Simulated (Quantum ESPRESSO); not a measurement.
**Angle-resolved view of the (110) face of zinc-blende ZnS (14-atom slab)**

Aim: the bands that angle-resolved photoemission would see on the (110) face of zinc-blende ZnS (14-atom slab), and the vacuum level.

Main program and level: Quantum ESPRESSO 7.5; DFT, PBEsol, plane waves, ultrasoft GBRV pseudopotentials, scalar-relativistic.

Report form: the programs' logs are mostly left out.

## 1. The structure

The cell holds 14 atoms: 7 S and 7 Zn. Its edges and angles: a = 3.825 Å, b = 5.409 Å, c = 25.774 Å, α = 90.0°, β = 90.0°, γ = 90.0°. It derives from ZnS. How the cell was made: stoichiometric; both faces alike; atomic planes: 7. Regions: L1, 2 atoms (1 Zn and 1 S); L2, 2 atoms (1 S and 1 Zn); L3, 2 atoms (1 S and 1 Zn); mid, 2 atoms (1 Zn and 1 S); rest, 6 atoms (3 Zn and 3 S). Vacuum lies along c.

## 2. Relaxing the atoms

The cut or typed positions aren't at rest, and spectra shift with geometry, so the relaxation comes first. 6 atoms are held to stand for the bulk.

relax.in

```
&control
  calculation = 'relax'
  prefix = 'pes'
  outdir = './tmp'
  pseudo_dir = './pp'
  tprnfor = .true.
  nstep = 45
  forc_conv_thr = 0.00117
/
&system
  ibrav = 0
  nat = 14
  ntyp = 2
  ecutwfc = 40.0
  ecutrho = 200.0
  occupations = 'smearing'
  nbnd = 103
  smearing = 'fd'
  degauss = 0.00147
/
&electrons
  conv_thr = 8.4e-08
  mixing_beta = 0.3
  electron_maxstep = 120
  mixing_mode = 'local-TF'
/
&ions
/
ATOMIC_SPECIES
S 32.0600 s_pbesol_v1.4.uspp.F.UPF
Zn 65.3800 zn_pbesol_v1.uspp.F.UPF
CELL_PARAMETERS angstrom
 3.824740579 0.000000000 0.000000000
 0.000000000 5.409000000 0.000000000
 0.000000000 0.000000000 25.774221738
ATOMIC_POSITIONS crystal
S 0.500000000 0.250000000 0.728410810
Zn 0.000000000 0.000000000 0.712891428
Zn 0.500000000 0.500000000 0.648394028
S 1.000000000 0.750000000 0.648394028
Zn 0.000000000 0.000000000 0.574197014 0 0 0
S 0.500000000 0.250000000 0.574197014 0 0 0
Zn 0.500000000 0.500000000 0.500000000 0 0 0
S 1.000000000 0.750000000 0.500000000 0 0 0
Zn 0.000000000 0.000000000 0.425802986 0 0 0
S 0.500000000 0.250000000 0.425802986 0 0 0
Zn 0.500000000 0.500000000 0.351605972
S 1.000000000 0.750000000 0.351605972
Zn 0.000000000 0.000000000 0.287108572
S 0.500000000 0.250000000 0.271589190
K_POINTS automatic
6 4 1 0 0 0
```

Command:

```
> OMP_NUM_THREADS=1 mpirun -n 4 pw.x -nk 2 -in relax.in > relax.out
```

Run time: 26 min. Hardware: 4 MPI ranks of Arm Neoverse V2, shared host.

The run was cut off at the time limit before the relaxation met all its tests.

## 3. Self-consistent run

The self-consistent run comes first.

scf.in

```
&control
  calculation = 'scf'
  prefix = 'pes'
  outdir = './tmp'
  pseudo_dir = './pp'
  tprnfor = .true.
/
&system
  ibrav = 0
  nat = 14
  ntyp = 2
  ecutwfc = 40.0
  ecutrho = 200.0
  occupations = 'smearing'
  nbnd = 108
  smearing = 'fd'
  degauss = 0.00147
/
&electrons
  conv_thr = 8.4e-08
  mixing_beta = 0.3
  electron_maxstep = 120
  mixing_mode = 'local-TF'
/
ATOMIC_SPECIES
S 32.0600 s_pbesol_v1.4.uspp.F.UPF
Zn 65.3800 zn_pbesol_v1.uspp.F.UPF
CELL_PARAMETERS angstrom
 3.824740460 0.000000000 0.000000000
 0.000000000 5.409001500 0.000000000
 0.000000000 0.000000000 25.774222200
ATOMIC_POSITIONS crystal
S 0.500000000 0.245821200 0.726847860
Zn 0.000000000 0.049764400 0.706183900
Zn 0.500000000 0.479636890 0.652201710
S 1.000000000 0.734158130 0.648586580
Zn 0.000000000 0.000000000 0.574197010
S 0.500000000 0.250000000 0.574197010
Zn 0.500000000 0.500000000 0.500000000
S 1.000000000 0.750000000 0.500000000
Zn 0.000000000 0.000000000 0.425802990
S 0.500000000 0.250000000 0.425802990
Zn 0.500000000 0.479636890 0.347798290
S 1.000000000 0.734158130 0.351413420
Zn 0.000000000 0.049764400 0.293816100
S 0.500000000 0.245821200 0.273152140
K_POINTS automatic
8 6 1 0 0 0
```

Command:

```
> OMP_NUM_THREADS=1 mpirun -n 4 pw.x -nk 4 -in scf.in > scf.out
```

Wall time 5.2 min (4 MPI ranks).

Numbers from this step:

| Item | Value |
| --- | --- |
| free energy | -46225.2541 eV |
| Fermi energy | 2.232 eV |
| gap on the k-mesh | 2.205 eV |

## 4. Planar potential and vacuum level

pp.x writes the bare plus Hartree potential and average.x takes its planar mean, whose flat part in the vacuum is the vacuum level.

pp.in

```
&inputpp
  prefix = 'pes'
  outdir = './tmp'
  filplot = 'v.dat'
  plot_num = 11
/
```

average.in

```
1
v.dat
1.0
400
3
3.779
```

Command:

```
> OMP_NUM_THREADS=1 pp.x -in pp.in > pp.out
> OMP_NUM_THREADS=1 average.x < average.in > average.out
```

Wall time 2.7 s (1 MPI rank).

This step gave:

```yaml
ionisation_potential_upper_face: 6.025 eV
upper_vacuum_level_less_the_lowest_empty_level_kohn_sham_affinity: 3.820 eV
ionisation_potential_lower_face: 6.025 eV
```

From the valence-band maximum. The planar mean, electrostatic potential by z:

z (Å), planar mean, electrostatic potential (eV) and a bar from the least value:
```
      0.0       6.03 ##############################
      0.5       6.03 ##############################
      1.0       6.03 ##############################
      1.5       6.03 ##############################
      2.0       6.03 ##############################
      2.5       6.03 ##############################
      3.0       6.02 ##############################
      3.5       6.02 ##############################
      4.0       6.02 ##############################
      4.5       6.01 ##############################
      5.0       5.98 ##############################
      5.5       5.80 ##############################
      6.0       4.99 ############################
      6.5       1.40 ####################
      7.0      -5.07 #######
      7.5      -4.71 #######
      8.0      -1.11 ###############
      8.5      -3.12 ###########
      9.0      -8.21 
      9.5      -3.00 ###########
     10.0       1.82 #####################
     10.5      -2.93 ###########
     11.0      -7.95 #
     11.5      -2.18 #############
     12.0       1.46 ####################
     12.5      -4.47 ########
     13.0      -7.67 #
     13.5      -0.86 ###############
     14.0       1.07 ####################
     14.5      -5.76 #####
     15.0      -6.91 ###
     15.5       0.37 ##################
     16.0       0.87 ###################
     16.5      -6.54 ####
     17.0      -6.81 ###
     17.5      -0.99 ###############
     18.0      -2.42 ############
     18.5      -6.03 #####
     19.0      -2.39 ############
     19.5       3.64 #########################
     20.0       5.51 #############################
     20.5       5.91 ##############################
     21.0       6.00 ##############################
     21.5       6.02 ##############################
     22.0       6.02 ##############################
     22.5       6.02 ##############################
     23.0       6.02 ##############################
     23.5       6.03 ##############################
     24.0       6.03 ##############################
     24.5       6.03 ##############################
     25.0       6.03 ##############################
     25.5       6.03 ##############################
```

## 5. Projected DOS and spectra

projwfc.x splits the states by atom and shell, which the spectra need, since each shell has its own cross section.

projwfc.in

```
&projwfc
  prefix = 'pes'
  outdir = './tmp'
  filpdos = 'pes'
  ngauss = 0
  degauss = 0.00882
  DeltaE = 0.05
  Emin = -27.77
  Emax = 14.23
/
```

Command:

```
> OMP_NUM_THREADS=1 mpirun -n 4 projwfc.x -in projwfc.in > projwfc.out
```

The job ended after 4.5 s (4 MPI ranks).

This step gave:

```yaml
zero_of_energy: valence-band maximum
gap_from_the_dos_mesh: 2.205 eV
share_of_occupied_states_in_no_projected_shell: 0.0026 of the occupied states in the window
```

The DOS has structure finer than the step of the table below, so its rows give means over 1 eV, whole bins alone (the curve runs from -14.8 to 6.08 eV). Peaks (eV: height): total -12.0: 17.8, -6.2: 94.8, -5.9: 97.0, -0.9: 14.4; Zn 3d -5.9: 94.2; S 3p -6.2: 7.40, -1.8: 9.64, -1.3: 11.0, -0.9: 11.7; S 3s -12.0: 12.6; Zn 4p -12.0: 3.49, 4.1: 4.22, 5.3: 3.38, 6.0: 4.26.

Table of DOS by E, zero at the valence-band maximum; means over each step; values in states/eV/cell:

```tsv
E (eV)	total	Zn 3d	S 3p	S 3s	Zn 4p	Zn 4s
-14	0	0	0	0	0	0
-13	1.88	0.0298	0.00722	1.15	0.372	0.315
-12	11.8	0.551	0.0493	8.22	2.38	0.618
-11	0.285	0.0173	0.00168	0.204	0.0562	0.00565
-10	0	0	0	0	0	0
-9	0	0	0	0	0	0
-8	0	0	0	0	0	0
-7	1.57	1.33	0.188	0.00142	0.0130	0.0372
-6	67.4	62.8	3.16	0.202	0.536	0.570
-5	4.74	1.53	1.81	0.114	0.370	0.892
-4	6.60	1.12	3.19	0.259	0.426	1.57
-3	6.41	0.647	3.85	0.254	1.01	0.616
-2	11.1	0.748	7.89	0.173	1.80	0.402
-1	12.0	0.799	9.62	0.0998	1.27	0.170
0	2.25	0.169	1.96	0.0110	0.0968	0.0106
1	0	0	0	0	0	0
2	0.0458	2.6e-4	0.00514	0.0124	9.5e-4	0.0266
3	1.99	0.0138	0.247	0.323	0.778	0.522
4	9.05	0.0513	1.52	0.983	3.18	2.49
5	8.69	0.0370	1.85	0.547	2.64	2.45
```

Sums over each group's atoms; a table of it gives point samples, which can step over narrow peaks. Table of DOS of the group by E, zero at the valence-band maximum; 7 of 25 lines; values in states/eV:

```tsv
E (eV)	other layers: Zn 3d	other layers: S 3p	layer 2: Zn 3d	layer 3: Zn 3d	middle: Zn 3d	layer 1: Zn 3d	other layers: S 3s
-14	0	0	0	0	0	0	0
-13	0.00364	0.00161	7.6e-4	0.00117	0.00121	0.00172	0.291
-12	0.323	0.0249	0.105	0.145	0.164	0.0732	4.72
-11	0	0	0	0	0	0	2.6e-5
-10	0	0	0	0	0	0	0
-9	0	0	0	0	0	0	0
-8	0	0	0	0	0	0	0
-7	0	0	0	0	0	0	0
-6	36.7	1.21	11.2	12.2	11.9	13.3	0.0492
-5	0.161	0.436	0.0642	0.0408	0.0461	0.0555	0.0235
-4	0.479	1.41	0.126	0.160	0.204	0.194	0.120
-3	0.224	1.43	0.0959	0.0812	0.0904	0.0467	0.0906
-2	0.330	3.62	0.117	0.136	0.137	0.0767	0.0787
-1	0.377	4.70	0.151	0.115	0.130	0.111	0.0543
0	0.0334	0.351	0.0123	0.00919	0.00871	0.0119	0.00112
1	0	0	0	0	0	0	0
2	9.1e-5	0.00172	1.8e-5	0	0	7.1e-5	0.00366
3	0.00547	0.101	0.00157	0.00130	9.8e-4	0.00259	0.123
4	0.0267	0.721	0.00965	0.00860	0.00673	0.00846	0.473
5	0.0125	0.647	0.00424	0.00363	0.00415	0.00463	0.183
6	0.00973	0.574	0.00348	0.00344	0.00413	0.00280	0.130
```

This run's widths, added to any smearing of the DOS itself: Gaussian 0.3 eV, Lorentzian 0.2 eV. Table of intensity by binding energy, zero at the valence-band maximum; values in % of the maximum within 13 eV:

```tsv
binding energy (eV)	21.2 eV	100 eV	150 eV	1486.7 eV	9251.7 eV
-1	1.63	0.179	0.152	0.165	0.182
0	16.5	1.28	1.00	1.02	0.883
1	93.3	6.91	5.20	5.36	5.79
2	65.3	4.48	3.61	4.96	8.01
3	33.1	2.97	2.50	3.69	9.03
4	30.1	4.19	3.71	5.33	16.7
5	14.3	4.94	4.88	5.83	8.42
6	94.0	98.4	98.7	99.4	34.5
7	5.72	4.89	4.81	4.61	1.99
8	1.16	0.895	0.884	0.915	0.612
9	0.559	0.402	0.392	0.454	0.574
10	0.343	0.271	0.253	0.388	1.00
11	-	0.524	0.413	1.09	4.66
12	-	4.89	3.81	18.6	99.1
13	-	0.486	0.410	2.51	14.8
14	-	0.103	0.0911	0.258	1.16
```

Maxima picked by a test of local sharpness, so broad peaks and shoulders can be missing; peaks within 0.45 eV of a curve's cut are left out. Valence peaks, by row:

```tsv
photon energy (eV)	binding energy (eV)	height (% of the maximum within 13 eV)	main shell	its share (%)
21.2	6.145	100	Zn 3d	68.43
21.2	4.245	33.04	S 3p	91.46
21.2	0.9451	93.93	S 3p	97.92
100	11.75	6.676	S 3s	82.35
100	6.045	100	Zn 3d	98.62
100	4.445	4.909	Zn 3d	66.72
100	0.9451	6.99	S 3p	81.19
150	11.75	4.82	S 3s	76.54
150	6.045	100	Zn 3d	98.97
150	0.9451	5.247	S 3p	75.12
1487	12	18.77	S 3s	90.12
1487	5.995	100	Zn 3d	98.18
1487	4.495	6.842	Zn 3d	48.59
9252	12.05	100	S 3s	93.51
9252	6.045	34.63	Zn 3d	79.82
9252	4.445	21.66	Zn 4s	78.83
9252	2.695	9.625	Zn 4s	49.84
```

The intensity has structure finer than the step of the table below, so its rows give means over 1 eV, whole bins alone (the curve runs from -14.8 to 1.38 eV). Peaks (eV: height): S K-beta -6.2: 33.4, -1.2: 99.9; S K-beta, E along x -6.2: 36.4, -1.5: 93.9; S K-beta, E along y -6.2: 34.4, -1.2: 100; S K-beta, E along z -6.2: 29.4, -1.1: 109; S L2,3 -12.0: 100.0.

Shapes are the site's partial DOS without matrix elements, which overweights lines from ligand s bands. Intensity against emission energy less the core level's binding energy, zero at the valence-band maximum; means over each step; values in % of the unpolarised maximum:

```tsv
emission energy less the core level's binding energy (eV)	S K-beta	S K-beta, E along x	S K-beta, E along y	S K-beta, E along z	S L2,3	Zn L-alpha
-14	0.333	0.332	0.330	0.338	0.364	0.309
-13	0.518	0.496	0.497	0.560	16.3	0.579
-12	0.856	0.713	0.780	1.07	78.1	1.23
-11	0.749	0.701	0.711	0.835	8.08	0.932
-10	0.893	0.920	0.893	0.866	0.256	1.13
-9	1.35	1.42	1.36	1.27	0.107	1.99
-8	2.61	2.82	2.66	2.35	0.0649	4.82
-7	11.8	13.4	12.3	9.85	0.104	26.2
-6	27.4	29.8	27.9	24.5	1.84	85.0
-5	26.7	29.2	27.0	23.9	1.62	25.2
-4	38.8	42.7	37.5	36.3	2.77	6.63
-3	51.4	52.6	50.6	50.9	2.68	3.47
-2	86.8	86.6	84.8	88.8	1.88	2.72
-1	92.2	81.1	93.3	102	1.06	2.18
0	35.2	29.4	36.8	39.3	0.181	1.06
```

Sums over each group's atoms; left-over states aren't shared out by site. Site centres, by row:

```tsv
group	element	shell	occupied states	centre of occupied part (eV)	centre up to the window's top (eV)
layer 1	S	3s	1.565	-10.77	-8.795
layer 1	S	3p	4.552	-2.124	-1.216
layer 1	Zn	4s	0.7737	-5.287	-0.1544
layer 1	Zn	4p	1.062	-5.753	0.5567
layer 1	Zn	3d	9.962	-5.975	-5.957
layer 2	Zn	4s	0.7272	-5.661	0.0771
layer 2	Zn	4p	1.246	-5.841	-1.109
layer 2	Zn	3d	9.967	-5.806	-5.788
layer 2	S	3s	1.514	-11.37	-8.77
layer 2	S	3p	4.531	-2.692	-1.825
layer 3	Zn	4s	0.7351	-5.606	0.09012
layer 3	Zn	4p	1.234	-5.882	-0.8858
layer 3	Zn	3d	9.965	-5.888	-5.872
layer 3	S	3s	1.512	-11.36	-8.661
layer 3	S	3p	4.518	-2.683	-1.762
middle	Zn	4s	0.7365	-5.701	-0.01216
middle	Zn	4p	1.235	-5.921	-0.7329
middle	Zn	3d	9.964	-5.88	-5.863
middle	S	3s	1.506	-11.39	-8.607
middle	S	3p	4.517	-2.692	-1.836
other layers	Zn	4s	2.236	-5.513	0.005712
other layers	Zn	4p	3.542	-5.829	-0.409
other layers	Zn	3d	29.89	-5.89	-5.872
other layers	S	3s	4.591	-11.16	-8.742
other layers	S	3p	13.6	-2.499	-1.598
```

Table of broadened DOS, unweighted empty DOS by E, zero at the valence-band maximum; read off at these points:

```tsv
E (eV)	broadened DOS, unweighted empty DOS (states/eV/cell)
-0.97	0
-0.77	0
-0.57	0
-0.27	0
-0.07	0
0.03	0
0.13	0
0.33	0
0.63	0
0.83	0
1.03	0
1.23	0
1.53	9.8e-4
1.73	0.00861
1.93	0.0363
2.13	0.0804
2.43	0.208
2.63	0.488
2.83	1.01
3.03	1.87
3.33	4.02
3.53	5.78
3.73	7.58
3.93	9.07
4.23	10.2
4.43	10.6
4.53	10.6
4.63	10.3
4.83	9.03
5.13	7.68
5.33	7.41
5.53	7.03
```

Recipe: projected DOS times atomic cross section and asymmetry factor (linear light, 10° from the polarisation), occupied states only, a Lorentzian width of 0.2 eV growing by 0 eV per eV of binding energy, and a resolution of 0.3 eV. Each atom is damped by exp[−depth/(λ cos θ)], θ = 75° from the normal, λ from the universal curve. Curves are cut 10 eV under the photon energy, above any shell that the free atom's threshold puts out of reach, or at the lower edge of the window: 10.8 eV at 21.2 eV, 14.8 eV at 100 eV, 14.8 eV at 150 eV, 14.8 eV at 1486.7 eV and 14.8 eV at 9251.7 eV. Matrix elements of the solid and inelastic losses aren't modelled, nor non-dipole terms, which matter above 3 keV.

How the area divides among the shells (%):

```tsv
shell	21.2 eV	100 eV	150 eV	1486.7 eV	9251.7 eV
S 3s	0.0	4.7	3.5	15.2	58.2
S 3p	77.8	12.4	9.3	8.3	3.9
Zn 4s	0.2	0.4	0.3	2.9	21.9
Zn 3d	20.7	82.4	86.8	72.6	14.6
```

Cross sections used, in Mb an electron:

```tsv
shell	21.2 eV	100 eV	150 eV	1486.7 eV	9251.7 eV
S 3s	-	0.12	0.067	9.8e-4	1.0e-5
S 3p	1.1	0.13	0.071	2.5e-4	5.0e-7
Zn 4s	0.018	0.026	0.016	4.0e-4	7.9e-6
Zn 3d	0.39	0.78	0.51	0.0011	8.4e-7
```

[end of part 1 of 2]

[Logs are printed without paths, hosts, clocks, repeated set-up lines and the standing remarks that a program may print on its own settings, such as how far it seeks lower states.]

[Hosts, paths, dates, database ids (printed as entryN), source tags and the programs' standing remarks are cut or masked in the printed files.]

[Maps of the electrostatic potential energy from the unnamed code leave out the sawtooth potential of an applied field or a dipole correction, so their vacuum need not be flat; work functions include it.]
